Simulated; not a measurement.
# SrMoO3 (Pm-3m): how robust is the cRPA U?

Aim: hold the target of a cRPA run on SrMoO3 (Pm-3m) and move one thing at a time.

Program: an electronic-structure code. Level of theory: constrained RPA on LDA, plane waves, PAW. Results are calculated unless marked as measured.

**1. The starting structure**

It takes space group Pm-3m (No. 221, cubic). The conventional cell has a = 3.976 Å, b = 3.976 Å, c = 3.976 Å, α = 90.00°, β = 90.00°, γ = 90.00°. Nearest to Sr lie 12 O at 2.81 Å. Mo has 6 O at 1.99 Å nearest. O has 2 Mo at 1.99 Å and 4 Sr at 2.81 Å nearest. Farther neighbours and most contacts between anions are not listed.

Coordinates:

```cif
data_structure
_symmetry_space_group_name_H-M 'Pm-3m'
_symmetry_Int_Tables_number 221
_cell_length_a 3.9760
_cell_length_b 3.9760
_cell_length_c 3.9760
_cell_angle_alpha 90.000
_cell_angle_beta 90.000
_cell_angle_gamma 90.000
_cell_volume 62.85
loop_
_atom_site_label
_atom_site_type_symbol
_atom_site_symmetry_multiplicity
_atom_site_Wyckoff_symbol
_atom_site_fract_x
_atom_site_fract_y
_atom_site_fract_z
_atom_site_occupancy
Sr1 Sr 1 a 0.00000 0.00000 0.00000 1
Mo1 Mo 1 b 0.50000 0.50000 0.50000 1
O1 O 3 c 0.00000 0.50000 0.50000 1
```

 The program's search for lower electronic states was switched off, so nothing shows that the state found is the lowest. The default PAW set here is soft_2. Its files were made with PBE.

**2. Base: Mo t2g, bands v1 to c2, 4×4×4 mesh, medium accuracy**

Constrained RPA screens the interaction with every transition except those inside the target bands, which a later many-body model would treat itself.

Input file input.yaml:

```yaml
crystal:
  lattice:
    - [0.0, -3.976, 0.0]
    - [0.0, 0.0, 3.976]
    - [-3.976, 0.0, 0.0]
  atoms:
    - { symbol: Sr, position: [0.0, 0.0, 0.0] }
    - { symbol: Mo, position: [0.5, 0.5, 0.5] }
    - { symbol: O, position: [0.5, 0.5, 0.0] }
    - { symbol: O, position: [0.5, 0.0, 0.5] }
    - { symbol: O, position: [0.0, 0.5, 0.5] }
kpoints:
  mp_grid: { grid: [8, 8, 8] }
hamiltonian:
  xc: lda
scf:
  occupations: { method: gaussian, width: 0.08 }
  n_extra_bands: 19
  max_iter: 150
  lower_state_search: "off"
output:
  crpa:
    kmesh: [4, 4, 4]
    target_bands: [v1, c2]
    projections: [{ species: Mo, l: d, shell: 4, orbitals: [dxz, dyz, dxy] }]
  local_orbitals:
    kmesh: [8, 8, 8]
    orbitals: [{ species: Mo, l: d, shell: 4, orbitals: [dxz, dyz, dxy] }]
    window: { bands: [v1, c2] }
    seedname: lo
```

Started as:

```console
dft run input.yaml --threads 16 --pin off --max-ram 36864MiB --backend cpu --events-out ev --progress --plain --runs-dir out
```

Numbers of over 12 decimals in the logs are rounded to 6 here.

The program printed:

```text
scf.n_extra_bands = 19 over 21 filled bands (N_el = 42.0): the run solves 40 bands
Engine: dft, x86_64-unknown-linux-gnu
Pseudopotentials: kind: paw
Pseudopotential: Sr, paw, valence charge 10, recommended cutoff 420 eV (normal), Sr.paw
Pseudopotential: Mo, paw, valence charge 14, recommended cutoff 420 eV (normal), Mo.paw
Pseudopotential: O, paw, valence charge 6, recommended cutoff 420 eV (normal), O.paw
Functional definition: SPW92
  exchange = slater_x
  correlation = pw_c
Crystal: 5 atoms, lattice volume = 62.855 Å³
Basis set: ecut = 420 eV, 1237 PW (Γ)
Bands: 40, of which v1, the nominal top of the filled ones, is band 21 counted from 1 (20 counted from 0)
Symmetry: 48 space group operations
Space group: Pm-3m (ITA 221), of the structure as read, at distance tolerance 4.0e-5 Å
k-points: 35 of 512
Non-local potential: Sr, projectors of the file, l = 0: 3, l = 1: 2, l = 2: 2
Non-local potential: Mo, projectors of the file, l = 0: 3, l = 1: 2, l = 2: 2, l = 3: 1
Non-local potential: O, projectors of the file, l = 0: 2, l = 1: 2, l = 2: 1
PAW form: soft (Blöchl's): semilocal exchange-correlation on the pseudo side does not see the compensation charge
PAW frozen core: Sr, regenerated for the run's functional, and the local potential with it (the file was generated under x = pbe(κ = 0.804, μ = 0.219515), c = pbe(β = 0.066725))
PAW frozen core: Mo, regenerated for the run's functional, and the local potential with it (the file was generated under x = pbe(κ = 0.804, μ = 0.219515), c = pbe(β = 0.066725))
PAW frozen core: O, regenerated for the run's functional, and the local potential with it (the file was generated under x = pbe(κ = 0.804, μ = 0.219515), c = pbe(β = 0.066725))
PAW one-centre angular grid: Sr, 110 points (default); XC on 64 Gauss nodes
PAW one-centre angular grid: Mo, 590 points (default); XC on 64 Gauss nodes
PAW one-centre angular grid: O, 110 points (default); XC on 64 Gauss nodes
Initial density: superposition of atomic densities (neutral atoms: chi_scale 0, normalization atom), corrected by the library's trained network
Initial wavefunctions: pseudopotential atomic-orbital guess
Functional: x = slater, c = lda
SCF iter   1: F=—  HF=-9958.208279 eV  |F-HF|=—  |Δ(HF+E_count)|=         —  Δρ=1.59e-2  dr2=1.37e-1  ethr=1.77e-3  ⟨swp⟩=8.0  Hψ=7281  notcnv=0  defer=258
preconditioner: auto → Resta (q_TF=auto, 2.551 Å⁻¹)  ε∞=3.0  [insulator: Δε(μ)=0.231 eV  Ē_g=18.708 eV  σ=0.080 eV  W_gap=0.63  n_scr=18 (ndim 8)  ℏωp=26.5 eV  f_vac=0.002  D(μ)=0.71/eV (n_scr^D=0)  ε∞_Penn≈3.0]
SCF iter   2: F=—  HF=-9958.180389 eV  |F-HF|=—  |Δ(HF+E_count)|=   2.79e-2  Δρ=7.61e-3  dr2=3.65e-2  ethr=3.25e-4  ⟨swp⟩=1.8  Hψ=1833  notcnv=0  defer=352
[...]
SCF iter   6: F=-9958.170798 eV  HF=-9958.170798 eV  |F-HF|=7.89e-8  |Δ(HF+E_count)|=   2.82e-7  Δρ=1.02e-5  dr2=9.97e-8  ethr=2.38e-10  ⟨swp⟩=11.3  Hψ=7318  notcnv=0
SCF 1 converged in 6 iterations: F = -9958.170798 eV  dr2 = 9.97e-8
[...]
NSCF: frozen V_eff on 38 k-points
NSCF: frozen V_eff on 10 k-points
[...]
cRPA screening: q 1/64
cRPA screening: q 2/64
cRPA screening: q 8/64 (q-point 3)
cRPA screening: q 11/64 (q-point 6)
cRPA screening: q 23/64 (q-point 7)
cRPA screening: q 35/64 (q-point 11)
cRPA screening: q 38/64 (q-point 22)
cRPA screening: q 46/64 (q-point 23)
cRPA screening: q 58/64 (q-point 27)
cRPA screening: q 64/64 (q-point 43)
SCF converged after 6 iterations
Free energy (F): -9958.170798 eV
Harris-Foulkes:  -9958.170798 eV  (|F-HF|=7.89e-8)
Internal energy: -9958.168461 eV  (E = F + TS)
E sigma→0 (E₀):  -9958.169629 eV
Entropy (-TS):   -0.002337 eV (-0.467 meV/atom)
Fermi energy:    13.462629 eV
--- Per-component energies (eV) ---
  E_band       = -183.883082
  E_kinetic    = 1209.127841
  E_local      = -2663.377979  (includes V_loc(G=0)·N_el)
  E_nonlocal   = 501.736864
  E_hartree    = 869.599977
  E_xc         = -571.918043
  E_vxc        = -670.734591  (∫ρ·V_xc dr)
  E_paw        = -6126.968983  (= ΣΔE_a)
  E_vpaw       = -299.855913  (= ΣTr[D̂ρ^β])
  E_aug_tail   = 0.007554  (compensation charges beyond the density's cutoff)
  E_ewald      = -3177.433408
  E_core_change = 1.057716  (= ΣΔE_core)
  E_smearing   = -0.002337  (= −TS)
  E_closure    = -0.000000  (closes the sum)
  Σ components = -9958.170798   (vs F -9958.170798, Δ=0.00e0)
--- Band table (eV; the first three rows and the last of 35) ---
  k-point 0: bands = [... 17 lower, 9.5786, 9.5786, 9.5786, 11.4853, 11.4853, 11.4853, 15.2559, 15.2559, ... 15 higher]
  k-point 1: bands = [... 17 lower, 9.0636, 9.4834, 9.4834, 11.5133, 11.9798, 11.9798, 15.2595, 15.6929, ... 15 higher]
  k-point 2: bands = [... 17 lower, 8.5408, 9.3804, 9.3804, 11.5831, 12.9435, 12.9435, 15.2647, 16.2825, ... 15 higher]
  k-point 34: bands = [... 17 lower, 10.0929, 10.0929, 10.0929, 15.2566, 15.2566, 15.2566, 16.8687, 16.8687, ... 15 higher]
--- cRPA (band scheme, projected local orbitals): target bands 21..23 (1-based), 3 Wannier function(s), 4×4×4 mesh, 46 bands' worth read of 51 solved, ecut_chi 136.0 eV, v(q+G=0) probe_charge, pair densities all_electron ---
  bands read: the sum over 46 bands ends inside a degenerate multiplet in 16 slots, whose members it reads at an even weight; the widest, k=0: bands 45 to 47 (counted from 1) at 2/3 each
  χ-basis size per q: N_G = 208..251
  window electrons = 2.0000, filled by tetrahedron_uncorrected; constrained ε̄⁻¹(q = 0, 0) head = 0.193852; min gauge Gram eig = 0.5944
  Kanamori averages over each shell's own Wannier functions (sites counted from 0, functions from 1):
    Site 1, 4D, 3 of 5 d orbitals (Wannier functions 1, 2, 3; wannier90's mr 2, 3, 5):
      screened: U = 2.9854 eV, U' = 2.3774 eV, J = 0.2913 eV
      screened, to within: U = 3.6e-3 eV, U' = 3.6e-3 eV, J = 4.5e-4 eV
      bare: V = 11.6302 eV, V' = 10.7254 eV, J = 0.4057 eV
  Hermiticity witness max|P − P†| over intra, direct and exchange elements: 7.11e-15 eV (screened), 1.43e-19 eV (bare)
  Reality witness max|Im| over intra, direct and exchange elements: 6.55e-20 eV (screened), 3.29e-19 eV (bare)
```

Elapsed: 6.5 s, on 16 threads of Intel Xeon 6975P-C (Granite Rapids), shared host; peak memory 0.82 GiB; 68 s of CPU time.

This step gave:

| Item | Value |
| --- | --- |
| U | 2.985 eV |
| U prime (inter-orbital) | 2.377 eV |
| J | 0.2913 eV |
| bare V | 11.63 eV |
| bare J | 0.4057 eV |
| stated bound on U | 0.003573 eV |
| U over bare V | 0.2567 |
| electrons in the window | 2.000 |
| head of the constrained inverse dielectric matrix | 0.1939 |
| least eigenvalue of the projection's overlap | 0.5944 |
| target functions | 3 |
| bands in the sums | 46 |
| r.m.s. miss of the model bands | 0.001095 eV |
| width of the target bands | 3.771 eV |
| weight of the projected orbitals in the window | 0.7208 |

On the Mo t2g shell, screening brings the on-site interaction from 11.6 eV down to U = 2.99 eV.

**3. Changed: 6×6×6 mesh**

input.yaml, the sections that differ from step 2:

```yaml
output:
  crpa:
    kmesh: [6, 6, 6]
    target_bands: [v1, c2]
    projections: [{ species: Mo, l: d, shell: 4, orbitals: [dxz, dyz, dxy] }]
# crystal, kpoints, hamiltonian, scf: as in step 2
```

The program printed:

```text
[...]
Crystal: 5 atoms, lattice volume = 62.855 Å³
Basis set: ecut = 420 eV, 1237 PW (Γ)
Bands: 40, of which v1, the nominal top of the filled ones, is band 21 counted from 1 (20 counted from 0)
Symmetry: 48 space group operations
[...]
k-points: 35 of 512
[...]
SCF iter   1: F=—  HF=-9958.208279 eV  |F-HF|=—  |Δ(HF+E_count)|=         —  Δρ=1.59e-2  dr2=1.37e-1  ethr=1.77e-3  ⟨swp⟩=8.0  Hψ=7281  notcnv=0  defer=258
[...]
SCF iter   6: F=-9958.170798 eV  HF=-9958.170798 eV  |F-HF|=7.89e-8  |Δ(HF+E_count)|=   2.82e-7  Δρ=1.02e-5  dr2=9.97e-8  ethr=2.38e-10  ⟨swp⟩=11.3  Hψ=7318  notcnv=0
SCF 1 converged in 6 iterations: F = -9958.170798 eV  dr2 = 9.97e-8
[...]
NSCF: frozen V_eff on 20 k-points
[...]
cRPA screening: q 1/216
cRPA screening: q 2/216
cRPA screening: q 8/216 (q-point 3)
cRPA screening: q 14/216 (q-point 4)
cRPA screening: q 17/216 (q-point 8)
[...]
SCF converged after 6 iterations
Free energy (F): -9958.170798 eV
[...]
Internal energy: -9958.168461 eV  (E = F + TS)
E sigma→0 (E₀):  -9958.169629 eV
Entropy (-TS):   -0.002337 eV (-0.467 meV/atom)
Fermi energy:    13.462629 eV
[...]
--- Band table (eV; the first three rows and the last of 35) ---
  k-point 0: bands = [... 17 lower, 9.5786, 9.5786, 9.5786, 11.4853, 11.4853, 11.4853, 15.2559, 15.2559, ... 15 higher]
  k-point 1: bands = [... 17 lower, 9.0636, 9.4834, 9.4834, 11.5133, 11.9798, 11.9798, 15.2595, 15.6929, ... 15 higher]
  k-point 2: bands = [... 17 lower, 8.5408, 9.3804, 9.3804, 11.5831, 12.9435, 12.9435, 15.2647, 16.2825, ... 15 higher]
  k-point 34: bands = [... 17 lower, 10.0929, 10.0929, 10.0929, 15.2566, 15.2566, 15.2566, 16.8687, 16.8687, ... 15 higher]
[...]
χ-basis size per q: N_G = 208..251
[...]
Site 1, 4D, 3 of 5 d orbitals (Wannier functions 1, 2, 3; wannier90's mr 2, 3, 5):
      screened: U = 3.0144 eV, U' = 2.4091 eV, J = 0.2901 eV
      screened, to within: U = 3.7e-3 eV, U' = 3.7e-3 eV, J = 4.4e-4 eV
      bare: V = 11.5614 eV, V' = 10.6606 eV, J = 0.4037 eV
[...]
```

Run time: 33 s. Hardware: 16 threads; peak memory 1 GiB.

This step gave:

| Quantity | Value |
| --- | --- |
| U | 3.014 eV |
| U prime (inter-orbital) | 2.409 eV |
| J | 0.2901 eV |
| bare V | 11.56 eV |
| bare J | 0.4037 eV |
| stated bound on U | 0.003615 eV |
| U over bare V | 0.2607 |
| electrons in the window | 2.000 |
| head of the constrained inverse dielectric matrix | 0.2073 |
| least eigenvalue of the projection's overlap | 0.5944 |
| target functions | 3 |
| bands in the sums | 46 |
| width of the target bands | 3.771 eV |
| weight of the projected orbitals in the window | 0.7208 |

On the Mo t2g shell, screening brings the on-site interaction from 11.6 eV down to U = 3.01 eV.

**4. Changed: 2×2×2 mesh**

Changes to input.yaml since step 3:

```diff
@@ -22,3 +22,3 @@
   crpa:
-    kmesh: [6, 6, 6]
+    kmesh: [2, 2, 2]
     target_bands: [v1, c2]
```

The program printed:

```text
[...]
Crystal: 5 atoms, lattice volume = 62.855 Å³
Basis set: ecut = 420 eV, 1237 PW (Γ)
Bands: 40, of which v1, the nominal top of the filled ones, is band 21 counted from 1 (20 counted from 0)
Symmetry: 48 space group operations
[...]
k-points: 35 of 512
[...]
k-point 34: bands = [... 17 lower, 10.0929, 10.0929, 10.0929, 15.2566, 15.2566, 15.2566, 16.8687, 16.8687, ... 15 higher]
[...]
χ-basis size per q: N_G = 208..251
[...]
Site 1, 4D, 3 of 5 d orbitals (Wannier functions 1, 2, 3; wannier90's mr 2, 3, 5):
      screened: U = 3.3049 eV, U' = 2.6404 eV, J = 0.3175 eV
      screened, to within: U = 4.1e-3 eV, U' = 4.1e-3 eV, J = 5.0e-4 eV
      bare: V = 12.4601 eV, V' = 11.4908 eV, J = 0.4387 eV
[...]
[key lines of the parts left out:]
SCF converged after 6 iterations
Free energy (F): -9958.170798 eV
Fermi energy:    13.462629 eV
```

Run time: 2.4 s. Hardware: 16 threads; peak memory 0.72 GiB.

Numbers from this step:

```
U                                                 : 3.305 eV
U prime (inter-orbital)                           : 2.640 eV
J                                                 : 0.3175 eV
bare V                                            : 12.46 eV
bare J                                            : 0.4387 eV
stated bound on U                                 : 0.004012 eV
U over bare V                                     : 0.2652
electrons in the window                           : 2.000
head of the constrained inverse dielectric matrix : 0.1723
least eigenvalue of the projection's overlap      : 0.5944
target functions                                  : 3
bands in the sums                                 : 46
width of the target bands                         : 3.771 eV
weight of the projected orbitals in the window    : 0.7208
```

On the Mo t2g shell, screening brings the on-site interaction from 12.5 eV down to U = 3.30 eV.

**5. Changed: sums over states**

Changes to input.yaml since step 4:

```diff
@@ -22,4 +22,7 @@
   crpa:
-    kmesh: [2, 2, 2]
+    kmesh: [4, 4, 4]
     target_bands: [v1, c2]
     projections: [{ species: Mo, l: d, shell: 4, orbitals: [dxz, dyz, dxy] }]
+    accuracy: sum_over_states
+    n_empty_bands: 42
+    ecut_chi: 70
```

The program printed:

```text
[...]
Crystal: 5 atoms, lattice volume = 62.855 Å³
Basis set: ecut = 420 eV, 1237 PW (Γ)
Bands: 40, of which v1, the nominal top of the filled ones, is band 21 counted from 1 (20 counted from 0)
Symmetry: 48 space group operations
[...]
k-points: 35 of 512
[...]
χ-basis size per q: N_G = 80..94
[...]
U and J over all bands: no bound (output.crpa.accuracy: sum_over_states); those below are of the sums over the bands read on the sphere of ecut_chi, with what the atoms add
[...]
Site 1, 4D, 3 of 5 d orbitals (Wannier functions 1, 2, 3; wannier90's mr 2, 3, 5):
      screened: U = 3.0676 eV, U' = 2.3855 eV, J = 0.3157 eV
      bare: V = 11.6302 eV, V' = 10.7254 eV, J = 0.4057 eV
[...]
[key lines of the parts left out:]
SCF converged after 6 iterations
Free energy (F): -9958.170798 eV
Fermi energy:    13.462629 eV
```

Elapsed: 2.4 s, on 16 threads; peak memory 0.65 GiB; 19 s of CPU time.

This variant gives U = 3.07 eV against 2.99 eV. It is a finite sum over empty states with no bound on its error and stays out of the table below.

(Continued in part 2 of 2.)

[Paths, hosts, dates, memory and timing lines, banners, echoed tables and standing remarks are left out of the program output.]

[Logs are printed without paths, hosts, clocks, repeated set-up lines and the standing remarks that a program may print on its own settings, such as how far it seeks lower states.]

[Runs of the session that timed out or met a known fault of the program may be left out.]

[Hosts, paths, dates, database ids (printed as entryN), source tags and the programs' standing remarks are cut or masked in the printed files.]
